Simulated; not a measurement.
# InBi (model cell, started as layered BN type): following an unstable mode, part 2 of 3

Aim: this structure of InBi (model cell, started as layered BN type) is to be tested for unstable modes, and one is followed downhill.

DFT LDA, scalar-relativistic, plane waves, PAW.

So far. Step 4 (The mode frozen in, largest atomic shift 0.14 Å): The run ends at a pressure of -0.10 GPa, with forces up to 0.079 eV/Å. Step 5 (Energy along the mode, all amplitudes (two of the runs …): The lowest of the steps tried is at 0.14 Å, 0.186 meV/atom below the parent; the bottom of the well need not coincide with a step.

The structure was built from a prototype and need not be the compound's stable phase.

## 6. Relaxation from the frozen mode

Starting from the lowest point found, all atoms and the cell are let go, so that strain and other modes of the same symmetry can join in.

input.yaml

```yaml
crystal:
  lattice:
    - [-5.1301852764, 2.998e-06, 0.0]
    - [0.0, 0.0, -6.1452766574]
    - [-5.1927e-06, -8.885741551, 0.0]
  atoms:
    - { symbol: In, position: [0.4727105373, 0.75, 0.1666666667] }
    - { symbol: In, position: [0.0272894627, 0.75, 0.6666666667] }
    - { symbol: In, position: [1.0272894627, 0.25, 0.3333333333] }
    - { symbol: In, position: [0.4727105373, 0.25, 0.8333333333] }
    - { symbol: Bi, position: [0.9759086163, 0.75, 0.3333333333] }
    - { symbol: Bi, position: [0.5240913837, 0.75, 0.8333333333] }
    - { symbol: Bi, position: [0.5240913837, 0.25, 0.1666666667] }
    - { symbol: Bi, position: [-0.0240913837, 0.25, 0.6666666667] }
kpoints:
  mp_grid: { grid: [6, 6, 4] }
hamiltonian:
  xc: lda
scf:
  occupations: { method: methfessel_paxton, width: 0.15 }
output:
  forces: true
  stress: true
  eigenvalues: true
relax:
  adjacent_minimum: "off"
  f_tol: 0.002
  max_steps: 120
  cell: { stress_tol: 0.03 }
```

On the command line:

```console
$ dft run input.yaml --threads 4 --pin off --max-ram 7168MiB --backend cpu --events-out ev --progress --plain --runs-dir out
```

Numbers of over 12 decimals in the logs are rounded to 6 here.

The log of the run:

```text
[...]
Crystal: 8 atoms, lattice volume = 280.136 Å³
Basis set: ecut = 420 eV, 5469 PW (Γ)
Bands: 68, of which v1, the nominal top of the filled ones, is band 56 counted from 1 (55 counted from 0)
Symmetry: 8 space group operations
[...]
k-points: 48 of 144
[...]
SCF iter   1: F=—  HF=-70170.766589 eV  |F-HF|=—  |Δ(HF+E_count)|=         —  Δρ=5.70e-3  dr2=5.67e-2  ethr=1.77e-3  ⟨swp⟩=7.4  Hψ=13444  notcnv=0  defer=9
[...]
SCF iter   7: F=-70170.747727 eV  HF=-70170.747727 eV  |F-HF|=3.80e-9  |Δ(HF+E_count)|=   3.39e-8  S|Δr|=    0.00e0  Δρ=1.54e-6  dr2=9.64e-9  ethr=8.93e-11  ⟨swp⟩=10.3  Hψ=14421  notcnv=0
SCF 1 converged in 7 iterations: F = -70170.747727 eV  dr2 = 9.64e-9
[...]
relax step   1: F+E_penalty+E_count = -70170.74772668 eV  Δ(F+E_penalty+E_count) = +0.000e0 eV  max|allowed force component| = 7.859e-2 eV/Å  Δτ_max = 0.0000 Å  P = -0.105 GPa  Ω = 280.136 Å³  (7 SCF iters, dr2 threshold 1.00e-7 eV, accepted)
Crystal: 8 atoms, lattice volume = 278.815 Å³
Basis set: ecut = 420 eV, 5449 PW (Γ)
[...]
iter 1 solved again at ethr=1.88e-6 eV; its pass at ethr=3.10e-3 eV (dr2=2.11e-3 eV) is discarded
[...]
SCF iter   5: F=-70170.765898 eV  HF=-70170.765898 eV  |F-HF|=1.68e-7  |Δ(HF+E_count)|=   2.89e-8  S|Δr|=    0.00e0  Δρ=7.62e-6  dr2=2.19e-7  ethr=3.45e-10  ⟨swp⟩=7.6  Hψ=15148  notcnv=0
SCF 2 converged in 5 iterations: F = -70170.765898 eV  dr2 = 2.19e-7
relax step   2: F+E_penalty+E_count = -70170.76589771 eV  Δ(F+E_penalty+E_count) = -1.817e-2 eV  max|allowed force component| = 7.126e-2 eV/Å  Δτ_max = 0.0346 Å  P = +0.024 GPa  Ω = 278.815 Å³  energy of the carried Pulay correction = +1.616e-4 eV  (5 SCF iters, dr2 threshold 3.86e-7 eV, accepted)
Crystal: 8 atoms, lattice volume = 275.483 Å³
Basis set: ecut = 420 eV, 5387 PW (Γ)
[...]
SCF iter   6: F=-70170.809544 eV  HF=-70170.809544 eV  |F-HF|=5.97e-10  |Δ(HF+E_count)|=   1.75e-7  S|Δr|=    0.00e0  Δρ=4.03e-6  dr2=2.97e-8  ethr=7.14e-10  ⟨swp⟩=7.4  Hψ=13100  notcnv=0
SCF 3 converged in 6 iterations: F = -70170.809544 eV  dr2 = 2.97e-8
relax step   3: F+E_penalty+E_count = -70170.80954413 eV  Δ(F+E_penalty+E_count) = -4.365e-2 eV  max|allowed force component| = 1.489e-1 eV/Å  Δτ_max = 0.1071 Å  P = +0.085 GPa  Ω = 275.483 Å³  energy of the carried Pulay correction = +5.728e-4 eV  (6 SCF iters, dr2 threshold 8.00e-7 eV, accepted)
[... from here on, the SCF cycles and remarks between the steps are left out ...]
relax step   4: F+E_penalty+E_count = -70170.86926491 eV  Δ(F+E_penalty+E_count) = -5.972e-2 eV  max|allowed force component| = 8.312e-2 eV/Å  Δτ_max = 0.1917 Å  P = -0.279 GPa  Ω = 269.741 Å³  energy of the carried Pulay correction = +1.293e-3 eV  (6 SCF iters, dr2 threshold 8.00e-7 eV, accepted)
relax step   5: F+E_penalty+E_count = -70170.92333280 eV  Δ(F+E_penalty+E_count) = -5.407e-2 eV  max|allowed force component| = 1.377e-1 eV/Å  Δτ_max = 0.1902 Å  P = -0.616 GPa  Ω = 262.338 Å³  energy of the carried Pulay correction = +2.244e-3 eV  (6 SCF iters, dr2 threshold 4.32e-7 eV, accepted)
relax step   6: F+E_penalty+E_count = -70170.98365709 eV  Δ(F+E_penalty+E_count) = -6.032e-2 eV  max|allowed force component| = 2.017e-1 eV/Å  Δτ_max = 0.1921 Å  P = -0.813 GPa  Ω = 251.109 Å³  energy of the carried Pulay correction = +3.738e-3 eV  (7 SCF iters, dr2 threshold 8.00e-7 eV, accepted)
relax step   7: F+E_penalty+E_count = -70171.17508610 eV  Δ(F+E_penalty+E_count) = -1.914e-1 eV  max|allowed force component| = 2.020e-1 eV/Å  Δτ_max = 0.1950 Å  P = -0.439 GPa  Ω = 236.019 Å³  energy of the carried Pulay correction = +5.848e-3 eV  (7 SCF iters, dr2 threshold 8.00e-7 eV, accepted)
relax step   8: F+E_penalty+E_count = -70171.45122254 eV  Δ(F+E_penalty+E_count) = -2.761e-1 eV  max|allowed force component| = 2.061e-1 eV/Å  Δτ_max = 0.1946 Å  P = +0.106 GPa  Ω = 224.146 Å³  energy of the carried Pulay correction = +7.597e-3 eV  (6 SCF iters, dr2 threshold 8.00e-7 eV, accepted)
relax step   9: F+E_penalty+E_count = -70171.65344624 eV  Δ(F+E_penalty+E_count) = -2.022e-1 eV  max|allowed force component| = 9.132e-2 eV/Å  Δτ_max = 0.1949 Å  P = +1.404 GPa  Ω = 214.099 Å³  energy of the carried Pulay correction = +9.143e-3 eV  (6 SCF iters, dr2 threshold 8.00e-7 eV, accepted)
relax step  10: F+E_penalty+E_count = -70171.70608789 eV  Δ(F+E_penalty+E_count) = -5.264e-2 eV  max|allowed force component| = 8.297e-2 eV/Å  Δτ_max = 0.1076 Å  P = -1.048 GPa  Ω = 224.486 Å³  energy of the carried Pulay correction = +7.546e-3 eV  (6 SCF iters, dr2 threshold 8.00e-7 eV, accepted)
relax step  11: F+E_penalty+E_count = -70171.75633301 eV  Δ(F+E_penalty+E_count) = -5.025e-2 eV  max|allowed force component| = 4.508e-2 eV/Å  Δτ_max = 0.0984 Å  P = +0.030 GPa  Ω = 220.285 Å³  energy of the carried Pulay correction = +8.184e-3 eV  (6 SCF iters, dr2 threshold 8.00e-7 eV, accepted)
relax step  12: F+E_penalty+E_count = -70171.74901001 eV  Δ(F+E_penalty+E_count) = +7.323e-3 eV  max|allowed force component| = 6.027e-2 eV/Å  Δτ_max = 0.0325 Å  P = +0.646 GPa  Ω = 218.408 Å³  energy of the carried Pulay correction = +8.472e-3 eV  (5 SCF iters, dr2 threshold 8.00e-7 eV, rejected (line search))
relax step  13: F+E_penalty+E_count = -70171.77719114 eV  Δ(F+E_penalty+E_count) = -2.086e-2 eV  max|allowed force component| = 2.806e-2 eV/Å  Δτ_max = 0.0301 Å  P = +0.003 GPa  Ω = 220.116 Å³  energy of the carried Pulay correction = +8.210e-3 eV  (10 SCF iters, accepted)
relax step  14: F+E_penalty+E_count = -70171.77028295 eV  Δ(F+E_penalty+E_count) = +6.908e-3 eV  max|allowed force component| = 5.610e-2 eV/Å  Δτ_max = 0.0526 Å  P = +0.558 GPa  Ω = 218.099 Å³  energy of the carried Pulay correction = +8.520e-3 eV  (5 SCF iters, dr2 threshold 7.25e-7 eV, rejected (line search))
relax step  15: F+E_penalty+E_count = -70171.79116658 eV  Δ(F+E_penalty+E_count) = -1.398e-2 eV  max|allowed force component| = 1.044e-2 eV/Å  Δτ_max = 0.0344 Å  P = +0.019 GPa  Ω = 219.855 Å³  energy of the carried Pulay correction = +8.250e-3 eV  (9 SCF iters, accepted)
relax step  16: F+E_penalty+E_count = -70171.79265888 eV  Δ(F+E_penalty+E_count) = -1.492e-3 eV  max|allowed force component| = 2.078e-3 eV/Å  Δτ_max = 0.0151 Å  P = -0.014 GPa  Ω = 219.903 Å³  energy of the carried Pulay correction = +8.242e-3 eV  (5 SCF iters, dr2 threshold 7.68e-8 eV, accepted)
relax step  17: F+E_penalty+E_count = -70171.79284377 eV  Δ(F+E_penalty+E_count) = -1.849e-4 eV  max|allowed force component| = 5.643e-4 eV/Å  Δτ_max = 0.0035 Å  P = +0.008 GPa  Ω = 219.797 Å³  energy of the carried Pulay correction = +8.259e-3 eV  (5 SCF iters, dr2 threshold 6.71e-9 eV, accepted)
relax step  18: F+E_penalty+E_count = -70171.79162813 eV  Δ(F+E_penalty+E_count) = +1.216e-3 eV  max|allowed force component| = 5.622e-4 eV/Å  Δτ_max = 0.0000 Å  P = +0.029 GPa  Ω = 219.797 Å³  stress off target by 9.72e-2 GPa  SCF on the basis re-selected at this cell (its energy is not comparable with the rows above)  (6 SCF iters)
relax step  19: F+E_penalty+E_count = -70171.79185615 eV  Δ(F+E_penalty+E_count) = -2.280e-4 eV  max|allowed force component| = 2.150e-4 eV/Å  Δτ_max = 0.0012 Å  P = +0.012 GPa  Ω = 219.845 Å³  energy of the carried Pulay correction = -7.814e-6 eV  (5 SCF iters, dr2 threshold 2.36e-8 eV, accepted)
[...]
SCF iter   4: F=-70171.791868 eV  HF=-70171.791868 eV  |F-HF|=0.00e0  |Δ(HF+E_count)|=    0.00e0  S|Δr|=    0.00e0  Δρ=7.58e-8  dr2=2.61e-11  ethr=1.00e-12  ⟨swp⟩=9.2  Hψ=17418  notcnv=0
SCF 20 converged in 4 iterations: F = -70171.791868 eV  dr2 = 2.61e-11
relax step  20: F+E_penalty+E_count = -70171.79186774 eV  Δ(F+E_penalty+E_count) = -1.160e-5 eV  max|allowed force component| = 2.150e-4 eV/Å  Δτ_max = 0.0000 Å  P = +0.012 GPa  Ω = 219.845 Å³  stress off target by 2.85e-2 GPa  SCF on the basis re-selected at this cell (its energy is not comparable with the rows above)  (4 SCF iters)
basis re-selected at this cell: Δ(F+E_penalty+E_count) = -1.160e-5 eV, ΔP = -0.000 GPa vs the last step (what re-selecting the basis moved, of the pressure what is left beyond the Pulay correction that the steps carried, after the strain that the cell walked since its last selection, with what the two solves' SCF thresholds leave and, on support functions, any second-order correction that the steps lacked; it is no m [...]
SCF converged after 4 iterations
[...]
Free energy (F): -70171.791868 eV
[...]
Internal energy: -70171.795101 eV  (E = F + TS)
E sigma→0 (E₀):  -70171.792676 eV
Entropy (-TS):   0.003233 eV (0.404 meV/atom)
Fermi energy:    11.363829 eV
[...]
--- Forces (eV/Å), atoms counted from 1 ---
  atom   1  In     0.00021497     0.00009304     0.00000000
  atom   2  In    -0.00021497     0.00009304     0.00000000
  atom   3  In    -0.00021497    -0.00009304    -0.00000000
  atom   4  In     0.00021497    -0.00009304    -0.00000000
  atom   5  Bi    -0.00003169    -0.00013410     0.00000000
  atom   6  Bi     0.00003169    -0.00013410    -0.00000000
  atom   7  Bi     0.00003169     0.00013410    -0.00000000
  atom   8  Bi    -0.00003169     0.00013410     0.00000000
  max |Σ_I F_I| component: 5.42e-20 eV/Å
--- Stress (GPa, compression-positive) ---
        0.010368       0.000000      -0.000000
        0.000000       0.028493      -0.000000
       -0.000000      -0.000000      -0.004166
  P = ⅓ Tr σ = 0.0116 GPa (0.116 kbar)
--- Band table (eV; the first three rows and the last of 48) ---
  k-point 0: bands = [... 52 lower, 9.0807, 10.1200, 10.1202, 11.7742, 11.7743, 12.2247, 12.3024, 12.4180, ... 8 higher]
  k-point 1: bands = [... 52 lower, 9.4016, 9.9720, 10.9399, 11.5984, 11.8207, 11.8607, 12.0737, 12.2587, ... 8 higher]
  k-point 2: bands = [... 52 lower, 10.4468, 10.4468, 10.9407, 10.9407, 11.7216, 11.7216, 11.7283, 11.7283, ... 8 higher]
  k-point 47: bands = [... 52 lower, 8.8621, 8.8621, 8.8621, 8.8621, 12.9117, 12.9117, 12.9117, 12.9117, ... 8 higher]
--- Relaxed structure (18 steps of the walk, 16 accepted, 2 SCFs on fresh bases) ---
  F+E_penalty+E_count = -70171.79186774 eV   max|allowed force component| = 2.150e-4 eV/Å   (the final SCF, on the basis selected at the relaxed cell)
  cell:  # Å, volume = 219.8448 Å³
    - [-4.455355, 2.6036425494348494e-6, 0]
    - [0, 2.454849656792528e-17, -4.939275]
    - [-5.838076404081583e-6, -9.990120, 3.5495813797945246e-17]
  atoms:
    - { symbol: In, position: [0.250051, 0.750000, 0.125001] }
    - { symbol: In, position: [0.249949, 0.750000, 0.625001] }
    - { symbol: In, position: [1.249949, 0.250000, 0.374999] }
    - { symbol: In, position: [0.250051, 0.250000, 0.874999] }
    - { symbol: Bi, position: [0.749940, 0.750000, 0.374997] }
    - { symbol: Bi, position: [0.750060, 0.750000, 0.874997] }
    - { symbol: Bi, position: [0.750060, 0.250000, 0.125003] }
    - { symbol: Bi, position: [-0.250060, 0.250000, 0.625003] }
```

It took 4.2 min on 4 threads of Arm Neoverse V2, shared host; peak memory 1.1 GiB.

Step by step:

| step | energy less that of the first step (eV) | largest force component (eV/Å) | pressure (GPa) | volume (Å³) |
| --- | --- | --- | --- | --- |
| 1 | 0.0000 | 0.0786 | -0.10 | 280.14 |
| 2 | -0.0182 | 0.0713 | 0.02 | 278.81 |
| 3 | -0.0618 | 0.1489 | 0.09 | 275.48 |
| 4 | -0.1215 | 0.0831 | -0.28 | 269.74 |
| 5 | -0.1756 | 0.1377 | -0.62 | 262.34 |
| 6 | -0.2359 | 0.2017 | -0.81 | 251.11 |
| 7 | -0.4274 | 0.2020 | -0.44 | 236.02 |
| 8 | -0.7035 | 0.2061 | 0.11 | 224.15 |
| 9 | -0.9057 | 0.0913 | 1.40 | 214.10 |
| 10 | -0.9584 | 0.0830 | -1.05 | 224.49 |
| 11 | -1.0086 | 0.0451 | 0.03 | 220.28 |
| 12 | -1.0013 | 0.0603 | 0.65 | 218.41 |
| 13 | -1.0295 | 0.0281 | 0.00 | 220.12 |
| 14 | -1.0226 | 0.0561 | 0.56 | 218.10 |
| 15 | -1.0434 | 0.0104 | 0.02 | 219.86 |
| 16 | -1.0449 | 0.0021 | -0.01 | 219.90 |
| 17 | -1.0451 | 0.0006 | 0.01 | 219.80 |
| 18* | -1.0439 | 0.0006 | 0.03 | 219.80 |
| 19 | -1.0441 | 0.0002 | 0.01 | 219.84 |
| 20* | -1.0441 | 0.0002 | 0.01 | 219.84 |

Relaxation steps marked * repeat the geometry before them on a plane-wave basis chosen anew for their cell, so energy and pressure can jump there. Relaxation steps 12, 14 were tried and not accepted.

The run keeps the 8 symmetry operations that it works with, so distortions that break them were not tested.

| cell as run | before | after | change |
| --- | --- | --- | --- |
| a (Å) | 5.130 | 4.455 | -13.2 % |
| b (Å) | 6.145 | 4.939 | -19.6 % |
| c (Å) | 8.886 | 9.990 | +12.4 % |
| volume (Å³/atom) | 35.02 | 27.48 | -21.5 % |

The atoms that moved most (Å, as changes of fractional coordinates times the final cell):

| atom | dx | dy | dz | length |
| --- | --- | --- | --- | --- |
| Bi5 | 1.007 | -0.416 | 0.000 | 1.089 |
| Bi7 | -1.007 | 0.416 | 0.000 | 1.089 |
| Bi8 | 1.007 | 0.416 | 0.000 | 1.089 |
| Bi6 | -1.007 | -0.416 | 0.000 | 1.089 |
| In2 | -0.992 | 0.416 | 0.000 | 1.076 |
| In4 | 0.992 | -0.416 | 0.000 | 1.076 |
| In3 | -0.992 | -0.416 | 0.000 | 1.076 |
| In1 | 0.992 | 0.416 | 0.000 | 1.076 |

The relaxed structure:

```cif
data_structure
_symmetry_space_group_name_H-M 'P 1'
_symmetry_Int_Tables_number 1
_cell_length_a 4.4554
_cell_length_b 4.9393
_cell_length_c 9.9901
_cell_angle_alpha 90.000
_cell_angle_beta 90.000
_cell_angle_gamma 90.000
_cell_volume 219.84
loop_
_atom_site_label
_atom_site_type_symbol
_atom_site_fract_x
_atom_site_fract_y
_atom_site_fract_z
_atom_site_occupancy
In1 In 0.25005 0.75000 0.12500 1
In2 In 0.24995 0.75000 0.62500 1
In3 In 0.24995 0.25000 0.37500 1
In4 In 0.25005 0.25000 0.87500 1
Bi5 Bi 0.74994 0.75000 0.37500 1
Bi6 Bi 0.75006 0.75000 0.87500 1
Bi7 Bi 0.75006 0.25000 0.12500 1
Bi8 Bi 0.74994 0.25000 0.62500 1
```

This step gave:

| Item | Value |
| --- | --- |
| pressure | 0.01156 GPa |
| volume per atom | 27.48 Å³ |

The distorted start has space group Pbcm; the relaxation ends in Cmmm.

## 7. The new phase in its own primitive cell

The relaxed structure is symmetrised, reduced to its primitive cell and relaxed tightly, as its phonons need.

System of this step: InBi (model cell, started as layered BN type). The structure is orthorhombic, space group Cmmm (No. 65). The conventional cell has a = 4.939 Å, b = 4.995 Å, c = 4.455 Å, α = 90.00°, β = 90.00°, γ = 90.00°. Nearest to In lie 8 Bi at 3.33 to 3.35 Å and 4 In at 3.51 Å. Bi has 8 In at 3.33 to 3.35 Å and 4 Bi at 3.51 Å nearest. Farther neighbours are not listed.

input.yaml, the sections that differ from step 6:

```yaml
crystal:
  lattice:
    - [2.4696373924, -2.4975300142, 0.0]
    - [2.4696373924, 2.4975300142, 0.0]
    - [0.0, 0.0, 4.455354787]
  atoms:
    - { symbol: In, position: [0.0, 0.0, 0.5] }
    - { symbol: Bi, position: [0.5, 0.5, 0.0] }
kpoints:
  mp_grid: { grid: [10, 10, 8] }
relax:
  adjacent_minimum: "off"
  f_tol: 0.001
  max_steps: 60
  cell: { stress_tol: 0.01 }
# hamiltonian, scf, output: as in step 6
```

The log of the run:

```text
[...]
Crystal: 2 atoms, lattice volume = 54.961 Å³
Basis set: ecut = 420 eV, 1055 PW (Γ)
Bands: 18, of which v1, the nominal top of the filled ones, is band 14 counted from 1 (13 counted from 0)
Symmetry: 8 space group operations
[...]
k-points: 155 of 800
[...]
k-point 154: bands = [... 10 lower, 1.7780, 8.7809, 8.8657, 8.8664, 10.1251, 10.8537, 10.8545, 11.5499, ... 4 higher]
--- Relaxed structure (7 steps of the walk, 7 accepted, 1 SCFs on fresh bases) ---
[...]
cell:  # Å, volume = 54.8315 Å³
    - [2.519864, -2.519608, 0]
    - [2.519864, 2.519608, 0]
    - [0, 0, 4.318077]
  atoms:
    - { symbol: In, position: [0, 0, 0.5] }
    - { symbol: Bi, position: [0.5, 0.5, 0.0] }
[key lines of the parts left out:]
SCF converged after 7 iterations
Free energy (F): -17542.943623 eV
Fermi energy:    11.436543 eV
P = ⅓ Tr σ = -0.0013 GPa (-0.013 kbar)
```

Wall time 16 s (4 threads); peak memory 0.47 GiB.

The steps of the relaxation:

| step | energy less that of the first step (eV) | largest force component (eV/Å) | pressure (GPa) | volume (Å³) |
| --- | --- | --- | --- | --- |
| 1 | 0.0000 | 0.0000 | 0.08 | 54.96 |
| 2 | -0.0005 | 0.0000 | -0.04 | 55.06 |
| 3 | -0.0029 | 0.0000 | -0.11 | 54.98 |
| 4 | -0.0035 | 0.0000 | -0.28 | 55.12 |
| 5 | -0.0047 | 0.0000 | -0.11 | 54.95 |
| 6 | -0.0047 | 0.0000 | -0.02 | 54.85 |
| 7 | -0.0048 | 0.0000 | 0.00 | 54.83 |
| 8* | -0.0047 | 0.0000 | 0.00 | 54.83 |

Relaxation steps marked * repeat the geometry before them on a plane-wave basis chosen anew for their cell, so energy and pressure can jump there.

The run keeps the 8 symmetry operations that it works with, so distortions that break them were not tested.

| cell as run | before | after | change |
| --- | --- | --- | --- |
| a (Å) | 3.512 | 3.563 | +1.5 % |
| b (Å) | 3.512 | 3.563 | +1.5 % |
| c (Å) | 4.455 | 4.318 | -3.1 % |
| γ (°) | 90.64 | 89.99 | -0.7 % |
| volume (Å³/atom) | 27.48 | 27.42 | -0.2 % |

The relaxed structure:

```xyz
2
Lattice="2.5199 -2.5196 0.0000 2.5199 2.5196 0.0000 0.0000 0.0000 4.3181" Properties=species:S:1:pos:R:3 pbc="T T T"
In    0.0000    0.0000    2.1590
Bi    2.5199    0.0000    0.0000
```

Numbers from this step:

- pressure: -0.001307 GPa
- volume per atom: 27.42 Å³

The forces vanish by symmetry and the pressure is -0.001 GPa, within the tolerances set. The cell now holds 27.42 Å³/atom.

[end of part 2 of 3]

[Logs are printed without paths, hosts, clocks, repeated set-up lines and the standing remarks that a program may print on its own settings, such as how far it seeks lower states.]

[Hosts, paths, dates, database ids (printed as entryN), source tags and the programs' standing remarks are cut or masked in the printed files.]
